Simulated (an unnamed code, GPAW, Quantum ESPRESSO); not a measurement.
# Photoemission of graphene with a substitutional Fe in every 8 sites, part 4 of 10

What would XPS and angle-resolved spectra of graphene with a substitutional Fe in every 8 sites look like?

unnamed code, Quantum ESPRESSO 7.5 and GPAW 26.7.0; DFT, PBEsol, plane-wave PAW, default files, scalar-relativistic (the session's first sound run).

So far, work function, upper face (eV): step 2 (the plain sheet) 4.34; step 3 (relaxing the atoms) 2.94.

## (4) Bands, DOS and potential (continued)

Shapes are the site's partial DOS without matrix elements, which overweights lines from ligand s bands. Emission peaks, by row:

```
          line  energy (eV)  height (%)
    Fe L-alpha         -2.8        29.6
    Fe L-alpha        -1.75       37.64
    Fe L-alpha        -0.35         100
           C K        -14.7       16.51
           C K        -10.4       29.78
           C K        -6.25       76.86
           C K         -5.4         100
           C K        -4.45       59.07
           C K         -3.7       70.25
           C K        -1.75       55.16
           C K         -0.3       47.55
C K, E along x       -14.75       24.44
C K, E along x       -10.45       43.69
C K, E along x        -5.45       104.6
C K, E along x         -3.1        56.8
C K, E along x         -0.3       13.89
C K, E along y       -14.75       24.44
C K, E along y       -10.45       43.69
C K, E along y        -5.45       104.6
C K, E along y         -3.1       56.79
C K, E along y         -0.3       13.89
C K, E along z        -6.35       90.96
C K, E along z        -5.35       91.83
C K, E along z         -3.8       142.1
C K, E along z         -1.7       123.3
C K, E along z         -0.3       114.7
```

Table of broadened DOS, unweighted empty DOS by E, zero at the Fermi level; read off at these points:

```
E (eV)  broadened DOS, unweighted empty DOS (states/eV/cell)
 -0.93                                                7.9e-6
 -0.72                                                3.4e-4
 -0.53                                               0.00653
 -0.33                                                0.0573
 -0.12                                                 0.249
 -0.03                                                 0.416
  0.07                                                 0.618
  0.28                                                  1.08
  0.47                                                  1.57
  0.68                                                  1.97
  0.78                                                  2.03
  0.88                                                  1.96
  1.07                                                  1.58
  1.27                                                  1.49
  1.48                                                  2.34
  1.68                                                  3.48
  1.77                                                  3.66
  1.88                                                  3.51
  2.08                                                  2.87
  2.27                                                  3.01
  2.48                                                  3.85
  2.67                                                  4.27
  2.88                                                  3.57
  3.08                                                  2.37
  3.27                                                  2.31
```

The spectra weight each projected shell by its atomic cross section (Dirac–Hartree–Slater) and angular factor, for linear light with the analyser at 54.7° from the polarisation. Broadening, on top of any smearing of the DOS itself: a Gaussian of 0.35 eV and a Lorentzian of 0.05 eV plus 0.08 times the binding energy (full widths), Fermi edge at 77 K. Each atom is damped by exp[−depth/(λ cos θ)], θ = 45° from the normal, λ from the universal curve. Curves are cut 10 eV under the photon energy, above any shell that the free atom's threshold puts out of reach, or at the lower edge of the window: 11.2 eV at 21.2 eV, 20.6 eV at 60 eV, 20.6 eV at 100 eV, 20.6 eV at 1486.7 eV and 20.6 eV at 9251.7 eV. A star in tables and legends marks shells that hold the states left over by the projection (0.7 % of the filled ones), a stand-in for orbitals that the files don't project on. Dipole terms alone, which is rough above 3 keV; no background, satellites or final-state effects.

Share of each shell in the spectrum's area (%), by photon energy:

```
shell  21.2 eV  60 eV  100 eV  1486.7 eV  9251.7 eV
Fe 4s      0.0    0.1     0.2        2.9       20.2
Fe 3d     12.7   57.1    70.9       54.7       13.3
 C 2s      1.7   11.3    12.0       38.1       64.6
 C 2p     85.6   31.5    17.0        3.8        1.1
```

States with weight above 0.08 nearest the zero at K of the zone, within the window kept, -10.0 to 4.2 eV (levels that the program groups as degenerate share a row):

```
E (eV)  weight, total  spin
 -1.60           0.51  down
 -1.60           0.51    up
 -0.28           0.21  down
 -0.28           0.21    up
 -0.15           0.34  down
 -0.15           0.34    up
  1.44           0.59  down
  1.44           0.59    up
  1.80           0.40  down
  1.80           0.40    up
```

States with weight above 0.08 nearest the zero at Γ of the zone, within the window kept, -10.0 to 4.2 eV (levels that the program groups as degenerate share a row):

```
E (eV)  weight, total  spin
 -1.54           0.16  down
 -1.54           0.16    up
 -0.05           0.19  down
 -0.05           0.19    up
 -0.05           0.19  down
 -0.05           0.19    up
 -0.02           0.34  down
 -0.02           0.34    up
  1.41           0.73  down
  1.41           0.73    up
```

States with weight above 0.08 nearest the zero at M of the zone, within the window kept, -10.0 to 4.2 eV (levels that the program groups as degenerate share a row):

```
E (eV)  weight, total  spin
 -1.54           0.28  down
 -1.54           0.28    up
 -0.05           0.36  down
 -0.05           0.36    up
 -0.05           0.17  down
 -0.05           0.17    up
 -0.02           0.22  down
 -0.02           0.22    up
  1.41           0.09  down
  1.41           0.09    up
```

The largest force component on a free atom is 0.017 eV/Å, so the atoms are at rest for these settings too. The starting moments died away, so the state found is non-magnetic. At the Fermi level the DOS is 1.32 states/eV a cell, and on the broadened curves Fe 3d holds 63 % of the total there.

## (5) With LDA

This step: DFT, LDA, plane-wave PAW, default files, scalar-relativistic (unnamed code).

The run is repeated with LDA on the same cell, to see how much the levels hang on the functional.

Contents of input.yaml:

```yaml
crystal:
  lattice:
    - [4.934, 0.0, 0.0]
    - [-2.467, 4.2729693423, 0.0]
    - [0.0, 0.0, 14.6010515404]
  atoms:
    - { symbol: Fe, position: [0.3324951004, 0.6668114911, 0.54172816], spin: 3.0 }
    - { symbol: C, position: [0.6659755332, 0.3334388769, 0.4753812515] }
    - { symbol: C, position: [0.3340890865, 0.1675226892, 0.4741764784], spin: 0.3 }
    - { symbol: C, position: [0.1595917048, 0.839819602, 0.4812577269], spin: 0.3 }
    - { symbol: C, position: [0.15963039, 0.3207623297, 0.481312068], spin: 0.3 }
    - { symbol: C, position: [0.8318783713, 0.6653282907, 0.4741926266], spin: 0.3 }
    - { symbol: C, position: [0.8319090816, 0.1674810819, 0.4742128036], spin: 0.3 }
    - { symbol: C, position: [0.6786158262, 0.8397655784, 0.481343048], spin: 0.3 }
magnetization:
  spin_polarized: true
kpoints:
  mp_grid: { grid: [12, 12, 1] }
scf:
  occupations: { method: fermi_dirac, width: 0.03 }
  n_extra_bands: 8
hamiltonian:
  xc: lda
  pseudopotentials: { kind: paw }
output:
  forces: true
  write_potential: true
  volumetric_format: []
  eigenstates:
    kpoints:
      - [-0.33333333, -0.33333333, 0.0]
      - [-0.36666667, -0.36666667, 0.0]
      - [-0.4, -0.4, 0.0]
      - [-0.43333333, -0.43333333, 0.0]
      - [-0.46666667, -0.46666667, 0.0]
      - [0.5, 0.5, 0.0]
      # [... 39 more points ...]
      - [-0.26666667, -0.46666667, 0.0]
      - [-0.3, -0.4, 0.0]
    e_range: [-10.0, 5.0]
    unfold: { supercell_matrix: [[2, 0, 0], [0, 2, 0], [0, 0, 1]] }
efield:
  axis: 3
  dipole_correction: true
```

Launch:

```
$ dft run input.yaml --threads 4 --pin off --max-ram 22528MiB --backend cpu --events-out ev --progress --plain --runs-dir out
```

Numbers of over 12 decimals in the logs are rounded to 6 here.

Output:

```text
[...]
Crystal: 8 atoms, lattice volume = 307.831 Å³
Basis set: ecut = 420 eV, 6019 PW (Γ)
Bands: 30, of which v1, the nominal top of the filled ones, is band 22 counted from 1 (21 counted from 0)
Symmetry: 1 space group operations
k-points: 74 of 144 (time reversal used)
[...]
Starting moments: Σ|m| = 4.8 μB on 7 of 8 sites
[...]
SCF iter   1: F=—  HF=-6063.121172 eV  |F-HF|=—  |Δ(HF+E_count)|=         —  Δρ=4.64e-2 (↑4.17e-2 ↓4.64e-2)  dr2=1.37e1  dr2_m=2.62e0  M=1.851 μB ∫|m|=1.991 μB  β_m=0.49  ethr=3.10e-3  p=-0.000 e·Å  D=-6.93e-7 V/Å  ΔV_dip=0.00 eV  dr2_dipole=5.38e-2  V_vac-E_F(+/−)=4.86/4.86 eV  ⟨swp⟩=10.6  Hψ=26599  notcnv=0
[...]
SCF iter  15: F=-6115.132303 eV  HF=-6115.132303 eV  |F-HF|=3.64e-10  |Δ(HF+E_count)|=  3.06e-10  Δρ=1.70e-7 (↑1.70e-7 ↓1.51e-7)  dr2=3.62e-10  dr2_m=1.07e-11  M=-0.000 μB ∫|m|=0.000 μB  ethr=2.66e-12  p=0.204 e·Å  D=1.20e-1 V/Å  ΔV_dip=-1.75 eV  dr2_dipole=5.53e-11  V_vac-E_F(+/−)=3.22/4.97 eV  ⟨swp⟩=17.2  Hψ=34020  notcnv=0
SCF 1 converged in 15 iterations: F = -6115.132303 eV  dr2 = 3.62e-10
[...]
SCF converged after 15 iterations
Magnetization: -0.0000 μB (22.0000 up, 22.0000 down)
Absolute magnetization: 0.0000 μB (∫|ρ↑−ρ↓|, with the PAW one-centre terms)
[...]
Per-site moments (μB) at R_I (Å): [(-1.432477906996354e-6, 0.710202), (4.145751091691871e-7, 0.585028), (-4.298615402931697e-7, 0.579587), (3.080611421716434e-7, 0.579587), (3.0738974465090604e-7, 0.579600), (-4.2990518728077927e-7, 0.579597), (-4.299304650621336e-7, 0.579622), (3.071113721646164e-7, 0.579608)]
Free energy (F): -6115.132303 eV
[...]
Internal energy: -6115.130480 eV  (E = F + TS)
E sigma→0 (E₀):  -6115.131391 eV
Entropy (-TS):   -0.001823 eV (-0.228 meV/atom)
Fermi energy:    -1.066528 eV
Dipole field:    D = 0.119711 V/Å  (p = 0.203650 e·Å, saw-weighted, corrected)
Work function:   Φ+ = 3.2245 eV   Φ− = 4.9725 eV
[...]
--- Forces (eV/Å), atoms counted from 1 ---
  atom   1  Fe     0.00225528    -0.00070896    -0.54434381
  atom   2  C     -0.00037216     0.00030625    -0.02357572
  atom   3  C     -0.00674428    -0.00364621     0.08397447
  atom   4  C     -0.05291657     0.02990416     0.10742920
  atom   5  C     -0.00132009    -0.06199420     0.10576841
  atom   6  C      0.00038096     0.00692825     0.08324634
  atom   7  C      0.00522090    -0.00275905     0.08319166
  atom   8  C      0.05349557     0.03197647     0.10469419
  max |Σ_I F_I| component: 3.85e-4 eV/Å
--- Band table (eV; the first three rows and the last of 148) ---
  k-point 0 ↑: bands = [... 18 lower, -2.8207, -2.6034, -1.1116, -1.1111, -1.0962, 0.3212, 0.7528, 0.7534, ... 4 higher]
  k-point 1 ↑: bands = [... 18 lower, -2.8677, -2.6614, -1.2646, -1.1451, -0.9538, 0.3988, 0.8578, 0.9573, ... 4 higher]
  k-point 2 ↑: bands = [... 18 lower, -2.9909, -2.7646, -1.3895, -1.2208, -0.8048, 0.5604, 1.1240, 1.4208, ... 4 higher]
  k-point 73 ↓: bands = [... 18 lower, -3.4488, -3.2118, -1.5415, -1.4185, -0.2550, 0.4832, 1.8583, 1.9440, ... 4 higher]
```

The job ended after 90 s (4 threads of Arm Neoverse V1, shared host; peak memory 1.2 GiB).

This step gave:

| Property | Result |
| --- | --- |
| free energy | -6115.1323 eV |
| energy at zero smearing | -6115.1314 eV |
| smearing term TS | 0.001823 eV |
| Fermi energy | -1.067 eV |
| work function, upper face | 3.224 eV |
| work function, lower face | 4.972 eV |

A(k,E), total, spin up over k along the path and E. Zero: Fermi level.

Ten even steps from '0' (0.00 eV⁻¹) to '9' (2.14 eV⁻¹), each cell a mean:
```
000001110565666422221000000000
001210012248995300003322221100
013210002210000234322100001100
230001211110001100000241221222
721111333334554322100013222137
021110001000000011110000001220
000000000122222200001112221000
333333332232223233333323232333
000000000000000000000000000000
233000011115653100000134432322
000300000231013322111310011000
111021234200000221011000000211
112343211112321112210133321111
110114320010000001123300000011
000000000000110011241011000000
000011212342123323555321221000
000000275211111114100133310000
000001323510001450000100031000
000022000035454110000000003000
000422100000000001100000000300
004210000000000000100000000010
230000000000000000010000000031
```
Columns: k along the path (Å⁻¹) from 0 to 4.02; rows upwards: E (eV) from -9.7 to 4.44.

Peaks of A(k,E) at the labelled points: for each region the eleven nearest the zero at most, each over 6 % of that point's highest, less those above the energy where the solved bands run out; weight and spread sum the levels within three half widths or 0.3 eV, so near peaks share levels. Peaks of the spectral function:

```
point  weight on  E (eV)  A (1/eV)  weight near the peak  rms spread of levels (eV)
    K      total   -4.34     1.951                 0.582                      0.056
    K      total   -4.24     2.388                 0.582                      0.056
    K      total   -3.38     2.412                 0.369                          0
    K      total      -3     2.395                 0.376                          0
    K      total    -1.6     6.417                 1.019                          0
    K      total   -0.26     3.407                 1.087                      0.054
    K      total   -0.16     4.694                 1.087                      0.054
    K      total    1.42     7.731                 1.188                          0
    K      total    1.78      8.21                 1.306                      0.009
    K      total    2.32     2.616                 0.397                          0
    K      total    4.26     1.858                 0.291                          0
    Γ      total    -7.5     10.42                 1.658                          0
    Γ      total    -6.3     2.608                 0.407                          0
    Γ      total   -5.22     6.066                 0.976                          0
    Γ      total   -3.76     5.886                 0.946                          0
    Γ      total   -1.76      9.99                 1.888                      0.082
    Γ      total   -1.54     2.559                 1.888                      0.082
    Γ      total   -0.04     9.077                 1.456                      0.008
    Γ      total    1.38     8.997                  1.44                          0
    Γ      total    1.82     1.181                 0.162                          0
    Γ      total     3.7     15.87                 3.405                      0.034
    Γ      total    4.38     12.27                 1.943                          0
    M      total    -7.5     0.735                 0.114                          0
    M      total   -6.32     7.299                 1.198                       0.01
    M      total   -5.22     6.272                 1.008                          0
    M      total   -3.76     6.327                 1.018                          0
    M      total   -1.76     5.297                  1.37                      0.107
    M      total   -1.54     3.829                  1.37                      0.107
    M      total   -0.04     9.482                 1.515                      0.007
    M      total    1.38     1.284                 0.187                          0
    M      total    1.82     8.172                 1.279                          0
    M      total    3.76     5.429                 0.865                      0.011
```

From the Fermi level. The planar mean, electrostatic potential by z:

```
z (Å)  planar mean, electrostatic potential (eV)
  0.0                                       3.96
  0.5                                       4.56
  1.0                                       4.97
  1.5                                       4.97
  2.0                                       4.97
  2.5                                       4.97
  3.0                                       4.97
  3.5                                       4.97
  4.0                                       4.97
  4.5                                       4.96
  5.0                                       4.89
  5.5                                       4.52
  6.0                                       2.50
  6.5                                      -9.07
  7.0                                      -24.4
  7.5                                      -10.9
  8.0                                      -3.44
  8.5                                     0.0390
  9.0                                       2.46
  9.5                                       2.99
 10.0                                       3.15
 10.5                                       3.20
 11.0                                       3.22
 11.5                                       3.22
 12.0                                       3.22
 12.5                                       3.22
 13.0                                       3.22
 13.5                                       3.22
 14.0                                       3.26
```

Levels are drawn here with a half width of 0.05 eV, so heights of A(k,E) don't compare between steps with other widths.

The two runs compared:

```
                      quantity  this run  base run  difference
work function, upper face (eV)    3.2244    2.9244       0.300
work function, lower face (eV)    4.9724    4.7531       0.219
```

One result that differs is the work function, upper face, 3.22 eV against 2.92 eV.

No moment survives the cycle: this start ends non-magnetic.

(Continued in part 5 of 10.)

[Logs are printed without paths, hosts, clocks, repeated set-up lines and the standing remarks that a program may print on its own settings, such as how far it seeks lower states.]

[Hosts, paths, dates, database ids (printed as entryN), source tags and the programs' standing remarks are cut or masked in the printed files.]

[Maps of the electrostatic potential energy from the unnamed code leave out the sawtooth potential of an applied field or a dipole correction, so their vacuum need not be flat; work functions include it.]
